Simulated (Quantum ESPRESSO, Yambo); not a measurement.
# Quasiparticle gap of MoSeS (2H monolayer (Janus)) in Yambo, part 2 of 3

Aim: the G0W0 gap of MoSeS (2H monolayer (Janus)) on PBE, step by step.

Quantum ESPRESSO 7.5 and Yambo 5.3.0; PBE and many-body steps on it, plane waves. Known limits of the many-body steps: not at the basis limit; no spin-orbit coupling.

So far. Step 3 (Ground state): The gap is indirect, with the least direct gap 0.006 eV higher.

**4. Bands along the symmetry lines**

Level of this step: DFT, PBE, plane waves, norm-conserving pseudopotentials (Quantum ESPRESSO).

The cheap functional maps the bands first; the places of the edges decide which points the dearer methods must see.

File pw.in:

```
&control
  calculation = 'bands'
  prefix = 'x'
  outdir = 'o'
  pseudo_dir = 'pseudo'
/
&system
  ibrav = 0
  nat = 3
  ntyp = 3
  ecutwfc = 104.0
  nbnd = 28
  force_symmorphic = .true.
/
&electrons
  conv_thr = 1e-9
  electron_maxstep = 80
  diago_full_acc = .true.
  diago_thr_init = 5e-6
/
ATOMIC_SPECIES
  Mo 95.95 Mo.upf
  S 32.06 S.upf
  Se 78.971 Se.upf
CELL_PARAMETERS angstrom
  3.2520935078 0.0000000001 0.0000000000
  -1.6260467539 2.8163955932 0.0000000000
  0.0000000000 0.0000000000 16.0000000000
ATOMIC_POSITIONS crystal
  Mo 0.3333333333 0.6666666667 0.5036921170
  S 0.6666666667 0.3333333333 0.5991880264
  Se 0.6666666667 0.3333333333 0.3971198566
K_POINTS crystal
  25
  0.00000000 0.00000000 0.00000000 1
  0.06250000 0.00000000 0.00000000 1
  0.12500000 0.00000000 0.00000000 1
  0.18750000 0.00000000 0.00000000 1
  0.25000000 0.00000000 0.00000000 1
  0.31250000 0.00000000 0.00000000 1
  0.37500000 0.00000000 0.00000000 1
  0.43750000 0.00000000 0.00000000 1
  0.50000000 0.00000000 0.00000000 1
  0.47916667 0.04166667 0.00000000 1
  0.45833333 0.08333333 0.00000000 1
  0.43750000 0.12500000 0.00000000 1
  0.41666666 0.16666666 0.00000000 1
  0.39583333 0.20833333 0.00000000 1
  0.37500000 0.25000000 0.00000000 1
  0.35416666 0.29166666 0.00000000 1
  0.33333333 0.33333333 0.00000000 1
  0.29166666 0.29166666 0.00000000 1
  0.25000000 0.25000000 0.00000000 1
  0.20833333 0.20833333 0.00000000 1
  0.16666666 0.16666666 0.00000000 1
  0.12500000 0.12500000 0.00000000 1
  0.08333333 0.08333333 0.00000000 1
  0.04166667 0.04166667 0.00000000 1
  0.00000000 0.00000000 0.00000000 1
```

Run with:

```bash
$ OMP_NUM_THREADS=1 mpirun -n 8 pw.x -nk 8 -in pw.in > pw.out
```

What it wrote:

```text
[banner, memory and clock lines left out]
Program PWSCF v.7.5 starts

     Atomic positions and unit cell read from directory:
     o/x.save/

     Message from routine setup:
     using ibrav=0 with symmetry is DISCOURAGED, use correct ibrav instead

     G-vector sticks info

     bravais-lattice index     =            0
     lattice parameter (alat)  =       6.1456  a.u.
     unit-cell volume          =     988.9476 (a.u.)^3
     number of atoms/cell      =            3
     number of atomic types    =            3
     number of electrons       =        44.00
     number of Kohn-Sham states=           28
     kinetic-energy cutoff     =     104.0000  Ry
     charge density cutoff     =     416.0000  Ry
     Exchange-correlation= PBE
                           (   1   4   3   4   0   0   0)

     celldm(1)=   6.145566  celldm(2)=   0.000000  celldm(3)=   0.000000
     celldm(4)=   0.000000  celldm(5)=   0.000000  celldm(6)=   0.000000

     crystal axes: (cart. coord. in units of alat)
               a(1) = (   1.000000   0.000000   0.000000 )
               a(2) = (  -0.500000   0.866025   0.000000 )
               a(3) = (   0.000000   0.000000   4.919908 )

     reciprocal axes: (cart. coord. in units 2 pi/alat)
               b(1) = (  1.000000  0.577350 -0.000000 )
               b(2) = ( -0.000000  1.154701  0.000000 )
               b(3) = (  0.000000 -0.000000  0.203256 )
     Pseudo is Norm-conserving + core correction, Zval = 14.0
     Generated using ONCVPSP code by D. R. Hamann
     Using radial grid of 1640 points,  6 beta functions with:
     Pseudo is Norm-conserving + core correction, Zval =  6.0
     Generated using ONCVPSP code by D. R. Hamann
     Using radial grid of 1146 points,  6 beta functions with:
     Pseudo is Norm-conserving + core correction, Zval = 24.0
     Generated using ONCVPSP code by D. R. Hamann
     Using radial grid of 1214 points,  6 beta functions with:
     Mo               14.00    95.95000     Mo( 1.00)
     S                 6.00    32.06000     S ( 1.00)
     Se               24.00    78.97100     Se( 1.00)

      6 Sym. Ops. (no inversion) found

   Cartesian axes

     site n.     atom                  positions (alat units)
         1        Mo     tau(   1) = (  -0.0000000   0.5773503   2.4781187  )
         2        S      tau(   2) = (   0.5000000   0.2886751   2.9479498  )
         3        Se     tau(   3) = (   0.5000000   0.2886751   1.9537931  )

     number of k points=    25
                       cart. coord. in units 2pi/alat
        k(    1) = (   0.0000000   0.0000000   0.0000000), wk =   0.0800000
        k(    2) = (   0.0625000   0.0360844   0.0000000), wk =   0.0800000
        k(    3) = (   0.1250000   0.0721688   0.0000000), wk =   0.0800000
[...]
[... 13 further rows ...]
        k(   24) = (   0.0416667   0.0721688   0.0000000), wk =   0.0800000
        k(   25) = (   0.0000000   0.0000000   0.0000000), wk =   0.0800000

     Dense  grid:   141473 G-vectors     FFT dimensions: (  40,  40, 200)

     The potential is recalculated from file :
     o/x.save/charge-density

     Starting wfcs are   27 randomized atomic wfcs +    1 random wfcs

     Band Structure Calculation

     End of band structure calculation

          k = 0.0000 0.0000 0.0000 ( 17583 PWs)   bands (ev):

  -206.5832-146.0844-146.0844-146.0278 -59.6953 -46.2792 -46.2792 -46.2296
   -46.2296 -46.2122 -33.8360 -33.6494 -33.6494 -13.0256 -11.7428  -4.2915
    -1.3014  -1.3014  -0.7309  -0.0411  -0.0411   1.1497   3.9510   3.9510
     4.2748   4.2748   5.7383   6.5017

          k = 0.0625 0.0361 0.0000 ( 17625 PWs)   bands (ev):

  -206.5832-146.0844-146.0844-146.0278 -59.6942 -46.2792 -46.2790 -46.2297
   -46.2296 -46.2121 -33.8336 -33.6610 -33.6520 -12.9709 -11.7159  -4.2262
[...]
4.0360   4.2221   5.8426   6.5786

          k = 0.1250 0.0722 0.0000 ( 17645 PWs)   bands (ev):

  -206.5832-146.0844-146.0844-146.0278 -59.6912 -46.2792 -46.2785 -46.2298
[...]
3.9512   4.3246   6.0905   6.8010

[...]
k = 0.0417 0.0722 0.0000 ( 17632 PWs)   bands (ev):

  -206.5832-146.0844-146.0844-146.0278 -59.6939 -46.2792 -46.2789 -46.2297
[...]
4.0450   4.2109   5.8736   6.6038

          k = 0.0000 0.0000 0.0000 ( 17583 PWs)   bands (ev):

  -206.5832-146.0844-146.0844-146.0278 -59.6953 -46.2792 -46.2792 -46.2296
   -46.2296 -46.2122 -33.8360 -33.6494 -33.6494 -13.0256 -11.7428  -4.2915
    -1.3014  -1.3014  -0.7309  -0.0411  -0.0411   1.1497   3.9510   3.9510
     4.2748   4.2748   5.7383   6.5017

     XML data file, pseudopotentials, collected wavefunctions
```

Run time: 8.7 s. Hardware: 8 MPI ranks of Arm Neoverse V2, shared host; peak memory 1.1 GiB; 69 s of CPU time.

Numbers from this step:

```yaml
gap: 1.560 eV
k_of_the_valence_top: 0, 0, 0
k_of_the_conduction_bottom: 0.3333, 0.3333, 0
least_direct_gap: 1.566 eV
```

The gap is 1.560 eV, as in the run before at this level.

Electronic bands along the path, in eV, zero at the top of the highest filled band:

```csv
point,band 19,band 20,band 21,band 22,band 23,band 24,band 25,band 26
Γ,-1.88,-1.19,-1.19,0.00,2.80,2.80,3.13,3.13
halfway,-2.38,-1.44,-1.40,-0.64,1.93,2.33,2.81,3.72
M,-2.95,-1.86,-0.76,-0.61,2.07,2.49,3.68,4.16
halfway,-3.03,-2.28,-1.86,-0.24,1.96,2.78,3.32,4.14
K,-3.45,-2.87,-2.09,-0.01,1.56,2.84,3.30,4.59
halfway,-3.01,-1.78,-1.15,-0.59,1.73,2.30,2.61,4.00
Γ,-1.88,-1.19,-1.19,0.00,2.80,2.80,3.13,3.13
```

**5. Empty states on the mesh, 6×6×1 mesh, 76 bands**

The sums over transitions need many empty states on a uniform mesh; this step solves for them.

File pw.in:

```
&control
  calculation = 'nscf'
  prefix = 'x'
  outdir = 'o'
  pseudo_dir = 'pseudo'
/
&system
  ibrav = 0
  nat = 3
  ntyp = 3
  ecutwfc = 104.0
  nbnd = 76
  force_symmorphic = .true.
/
&electrons
  conv_thr = 1e-9
  electron_maxstep = 80
  diago_full_acc = .true.
  diago_thr_init = 5e-6
/
ATOMIC_SPECIES
  Mo 95.95 Mo.upf
  S 32.06 S.upf
  Se 78.971 Se.upf
CELL_PARAMETERS angstrom
  3.2520935078 0.0000000001 0.0000000000
  -1.6260467539 2.8163955932 0.0000000000
  0.0000000000 0.0000000000 16.0000000000
ATOMIC_POSITIONS crystal
  Mo 0.3333333333 0.6666666667 0.5036921170
  S 0.6666666667 0.3333333333 0.5991880264
  Se 0.6666666667 0.3333333333 0.3971198566
K_POINTS automatic
  6 6 1 0 0 0
```

Run with:

```bash
$ OMP_NUM_THREADS=1 mpirun -n 8 pw.x -nk 4 -in pw.in > pw.out
```

What it wrote:

```text
[banner, memory and clock lines left out]
Program PWSCF v.7.5 starts

     Atomic positions and unit cell read from directory:
     o/x.save/

     Message from routine setup:
     using ibrav=0 with symmetry is DISCOURAGED, use correct ibrav instead

     bravais-lattice index     =            0
     lattice parameter (alat)  =       6.1456  a.u.
     unit-cell volume          =     988.9476 (a.u.)^3
     number of atoms/cell      =            3
     number of atomic types    =            3
     number of electrons       =        44.00
     number of Kohn-Sham states=           76
     kinetic-energy cutoff     =     104.0000  Ry
     charge density cutoff     =     416.0000  Ry
     Exchange-correlation= PBE
                           (   1   4   3   4   0   0   0)

     celldm(1)=   6.145566  celldm(2)=   0.000000  celldm(3)=   0.000000
     celldm(4)=   0.000000  celldm(5)=   0.000000  celldm(6)=   0.000000

     crystal axes: (cart. coord. in units of alat)
               a(1) = (   1.000000   0.000000   0.000000 )
               a(2) = (  -0.500000   0.866025   0.000000 )
               a(3) = (   0.000000   0.000000   4.919908 )

     reciprocal axes: (cart. coord. in units 2 pi/alat)
               b(1) = (  1.000000  0.577350 -0.000000 )
               b(2) = ( -0.000000  1.154701  0.000000 )
               b(3) = (  0.000000 -0.000000  0.203256 )
     Pseudo is Norm-conserving + core correction, Zval = 14.0
     Generated using ONCVPSP code by D. R. Hamann
     Using radial grid of 1640 points,  6 beta functions with:
     Pseudo is Norm-conserving + core correction, Zval =  6.0
     Generated using ONCVPSP code by D. R. Hamann
     Using radial grid of 1146 points,  6 beta functions with:
     Pseudo is Norm-conserving + core correction, Zval = 24.0
     Generated using ONCVPSP code by D. R. Hamann
     Using radial grid of 1214 points,  6 beta functions with:
     Mo               14.00    95.95000     Mo( 1.00)
     S                 6.00    32.06000     S ( 1.00)
     Se               24.00    78.97100     Se( 1.00)

      6 Sym. Ops. (no inversion) found

   Cartesian axes

     site n.     atom                  positions (alat units)
         1        Mo     tau(   1) = (  -0.0000000   0.5773503   2.4781187  )
         2        S      tau(   2) = (   0.5000000   0.2886751   2.9479498  )
         3        Se     tau(   3) = (   0.5000000   0.2886751   1.9537931  )

     number of k points=     7
                       cart. coord. in units 2pi/alat
        k(    1) = (   0.0000000   0.0000000   0.0000000), wk =   0.0555556
        k(    2) = (  -0.0000000   0.1924501   0.0000000), wk =   0.3333333
        k(    3) = (  -0.0000000   0.3849002   0.0000000), wk =   0.3333333
        k(    4) = (   0.0000000  -0.5773503   0.0000000), wk =   0.1666667
        k(    5) = (   0.1666667   0.2886751   0.0000000), wk =   0.3333333
        k(    6) = (   0.1666667   0.4811252   0.0000000), wk =   0.6666667
        k(    7) = (   0.3333333   0.5773503   0.0000000), wk =   0.1111111

     Dense  grid:   141473 G-vectors     FFT dimensions: (  40,  40, 200)

     The potential is recalculated from file :
     o/x.save/charge-density

     Starting wfcs are   27 randomized atomic wfcs +   49 random wfcs

     Band Structure Calculation

     End of band structure calculation

          k = 0.0000 0.0000 0.0000 ( 17583 PWs)   bands (ev):

  -206.5832-146.0844-146.0844-146.0278 -59.6953 -46.2792 -46.2792 -46.2296
   -46.2296 -46.2122 -33.8360 -33.6494 -33.6494 -13.0256 -11.7428  -4.2915
    -1.3014  -1.3014  -0.7309  -0.0411  -0.0411   1.1497   3.9510   3.9510
     4.2748   4.2748   5.7383   6.5017   6.9868   7.8419   9.5346   9.9790
[...]
27.1559  27.7803  28.0032  28.0032

          k =-0.0000 0.1925 0.0000 ( 17639 PWs)   bands (ev):

  -206.5832-146.0844-146.0844-146.0278 -59.6883 -46.2792 -46.2779 -46.2300
[...]
28.7963  28.8873  29.2878  29.3233

          k =-0.0000 0.3849 0.0000 ( 17715 PWs)   bands (ev):

  -206.5832-146.0844-146.0844-146.0278 -59.6745 -46.2791 -46.2754 -46.2308
[...]
22.2125  22.7854  23.5985  23.9397  24.0916  24.5093  24.9062  25.3941
    26.0666  26.5881  26.6569  27.1045  27.3827  27.6605  28.6186  28.6376
    29.1361  29.3498  29.5534  30.2050

          k = 0.0000-0.5774 0.0000 ( 17688 PWs)   bands (ev):

     [... further k-points ...]

     highest occupied, lowest unoccupied level (ev):     1.1497    2.7094

     XML data file, pseudopotentials, collected wavefunctions
```

Elapsed: 12 s, on 8 MPI ranks; peak memory 0.96 GiB.

Numbers from this step:

- gap: 1.560 eV
- k of the valence top: 0, 0, 0
- k of the conduction bottom: 0.3333, 0.3333, 0
- least direct gap: 1.566 eV
- k points computed: 7
- lowest point of the top converged band, above the valence top: 26.85 eV

On this mesh the gap is 1.560 eV.

**6. Conversion and set-up**

This step: Yambo 5.3.0; conversion and set-up on PBE, plane waves, norm-conserving pseudopotentials.

The states are converted to the many-body program's format and the q mesh is built.

Run with:

```bash
$ (cd o/x.save; p2y > p2y.log; mv SAVE ../..); yambo > setup.log
```

What it wrote:

```text
 Yambo, version 5.3.0

 [02] CORE Variables Setup
 =========================

  [02.01] Unit cells
  ==================

  Cell kind             :  HCP
  Atoms in the cell     :  Mo  S  Se
  number of Mo atoms    :  1
  number of S  atoms    :  1
  number of Se atoms    :  1

  List of atomic masses
  Mass of Mo    :  95.95000
  Mass of S     :  32.06000
  Mass of Se    :  78.97100

  List of atomic coordinates    : [cc]
  Mo1       : -0.30728E-09   3.5481       15.229      order 1
  S1       :   3.07278   1.77407  18.11682  order 2
  Se1       :   3.07278   1.77407  12.00716  order 3

  Alat factors          :   6.14557   5.32222  30.23562 [a.u.]
  Direct lattice volume :  988.9476 [a.u.]
  Direct lattice vectors:  A[ 1 ]  A[ 2 ]  A[ 3 ]
   A[ 1 ]:   1.0000      0.35506E-10   0.0000      [iru]
    6.1456      0.18897E-09   0.0000      [cc]
   A[ 2 ]: -0.500000  1.000000  0.000000  [iru]
  -3.072783  5.322216  0.000000  [cc]
   A[ 3 ]:  0.000000  0.000000  1.000000  [iru]
    0.00000   0.00000  30.23562  [cc]

  Recip. lattice volume :  0.250822 [a.u.]
  Recip. lattice vectors:  B[ 1 ]  B[ 2 ]  B[ 3 ]
   B[ 1 ]:  1.000000  0.500000  0.000000  [iku]
   1.022393  0.590279 -0.000000  [cc]
   B[ 2 ]: -0.35506E-10   1.0000       0.0000      [iku]
  -0.36301E-10   1.1806       0.0000      [cc]
   B[ 3 ]:  0.000000  0.000000  1.000000  [iku]
   0.000000 -0.000000  0.207807  [cc]

  [02.02] Symmetries
  ==================

  Inversion symmetry    : yes
  Spatial inversion     : no
  Inversion index       :   7
  K-space Time-reversal : yes
  Magnetic symmetries   : no
  Time-reversal derived K-space symmetries:   7  12
  Group table correct   : yes
  Symmetries units      :  [cc]

   [S  1]:   1.0000     -0.17280E-26   0.0000     -0.29032E-17   1.0000       0.0000       0.0000       0.0000       1.0000
   [S  2]: -0.500000  0.866025  0.000000 -0.866025 -0.500000  0.000000  0.000000  0.000000  1.000000
   [S  3]: -0.500000 -0.866025  0.000000  0.866025 -0.500000  0.000000  0.000000  0.000000  1.000000
   [S  4]:  -1.0000     -0.61499E-10   0.0000     -0.16398E-15   1.0000       0.0000       0.0000       0.0000       1.0000
   [S  5]:  0.500000  0.866025  0.000000  0.866025 -0.500000  0.000000  0.000000  0.000000  1.000000
   [S  6]:  0.500000 -0.866025  0.000000 -0.866025 -0.500000  0.000000  0.000000  0.000000  1.000000
   [S* 7]:  -1.0000      0.17280E-26  -0.0000      0.29032E-17  -1.0000      -0.0000      -0.0000      -0.0000      -1.0000
   [S* 8]:  0.500000 -0.866025 -0.000000  0.866025  0.500000 -0.000000 -0.000000 -0.000000 -1.000000
   [S* 9]:  0.500000  0.866025 -0.000000 -0.866025  0.500000 -0.000000 -0.000000 -0.000000 -1.000000
   [S*10]:   1.0000      0.61499E-10  -0.0000      0.16398E-15  -1.0000      -0.0000      -0.0000      -0.0000      -1.0000
   [S*11]: -0.500000 -0.866025 -0.000000 -0.866025  0.500000 -0.000000 -0.000000 -0.000000 -1.000000
[...]
K/Q-points units:
  rlu = crystal or reduced units; cc = cartesian coordinates; iku = interal k-units

  K [1]          [rlu]:  0.000000  0.000000  0.000000
         WF components:  17583
  K [2]          [rlu]:  0.19532E-26  0.16667       0.0000
         WF components:  17639
  K [3]          [rlu]:  0.71375E-26  0.33333       0.0000
         WF components:  17715
  K [4]          [rlu]: -0.91446E-26 -0.50000       0.0000
         WF components:  17688
  K [5]          [rlu]:  0.166667  0.166667  0.000000
         WF components:  17726
  K [6]          [rlu]:  0.166667  0.333333  0.000000
         WF components:  17745
  K [7]          [rlu]:  0.333333  0.333333  0.000000
         WF components:  17754

  [02.05] Energies & Occupations
  ==============================

  [X] === General ===
  [X] Electronic Temperature                        :  0.000000  0.000000 [eV K]
  [X] Bosonic    Temperature                        :  0.000000  0.000000 [eV K]
  [X] Finite Temperature mode                       : no
  [X] El. density                                   :  0.30025E+24 [cm-3]
  [X] Fermi Level                                   :  1.149715 [eV]

  [X] === Gaps and Widths ===
  [X] Conduction Band Min                           :  1.559724 [eV]
  [X] Valence Band Max                              :  0.000000 [eV]
  [X] Filled Bands                                  :  22
  [X] Empty Bands                                   :   23   76
  [X] Direct Gap                                    :  1.565663 [eV]
  [X] Direct Gap localized at k                     :   7
  [X] Indirect Gap                                  :  1.559724 [eV]
  [X] Indirect Gap between kpts                     :   1   7
  [X] Last valence band width                       :  0.883112 [eV]
  [X] 1st conduction band width                     :  1.241595 [eV]

  E @ K [1]:  [eV]
  -207.7329 -147.2341 -147.2341 -147.1775  -60.8450  -47.4289  -47.4289  -47.3793
[...]
occ @ K [1]
[...]
E @ K [2]:  [eV]
[...]
occ @ K [2]
[...]
E @ K [3]:  [eV]
[...]
occ @ K [3]
[...]
E @ K [4]:  [eV]
[...]
occ @ K [4]
[...]
E @ K [5]:  [eV]
[...]
occ @ K [5]
[...]
E @ K [6]:  [eV]
[...]
occ @ K [6]
[...]
E @ K [7]:  [eV]
[...]
occ @ K [7]
[...]
0.000000  0.000000  0.000000  0.000000  0.000000  0.000000  0.000000  0.000000
   0.000000  0.000000  0.000000  0.000000  0.000000  0.000000  0.000000  0.000000

 [03] Transferred momenta grid and indexing
 ==========================================

 IBZ Q-points                                      :   7
 BZ  Q-points                                      :   36

 K/Q-points units:
 rlu = crystal or reduced units; cc = cartesian coordinates; iku = interal k-units

 Q [1]          [rlu]:  0.000000  0.000000  0.000000
 Q [2]          [rlu]: -0.55873E-18  0.16667       0.0000
 Q [3]          [rlu]: -0.11175E-17  0.33333       0.0000
 Q [4]          [rlu]:  0.16762E-17 -0.50000       0.0000
 Q [5]          [rlu]:  0.166667  0.166667  0.000000
 Q [6]          [rlu]:  0.166667  0.333333  0.000000
 Q [7]          [rlu]:  0.333333  0.333333  0.000000

  [03.01] X indexes
  =================

   [03.01.01] Sigma indexes
   ========================

 [06] Game Over & Game summary
```

(Continued in part 3 of 3.)

[Paths, hosts, dates, memory and timing lines, banners, echoed tables and standing remarks are left out of the program output.]

[Logs are printed without paths, hosts, clocks, repeated set-up lines and the standing remarks that a program may print on its own settings, such as how far it seeks lower states.]

[Runs of the session that timed out or met a known fault of the program may be left out.]

[Hosts, paths, dates, database ids (printed as entryN), source tags and the programs' standing remarks are cut or masked in the printed files.]
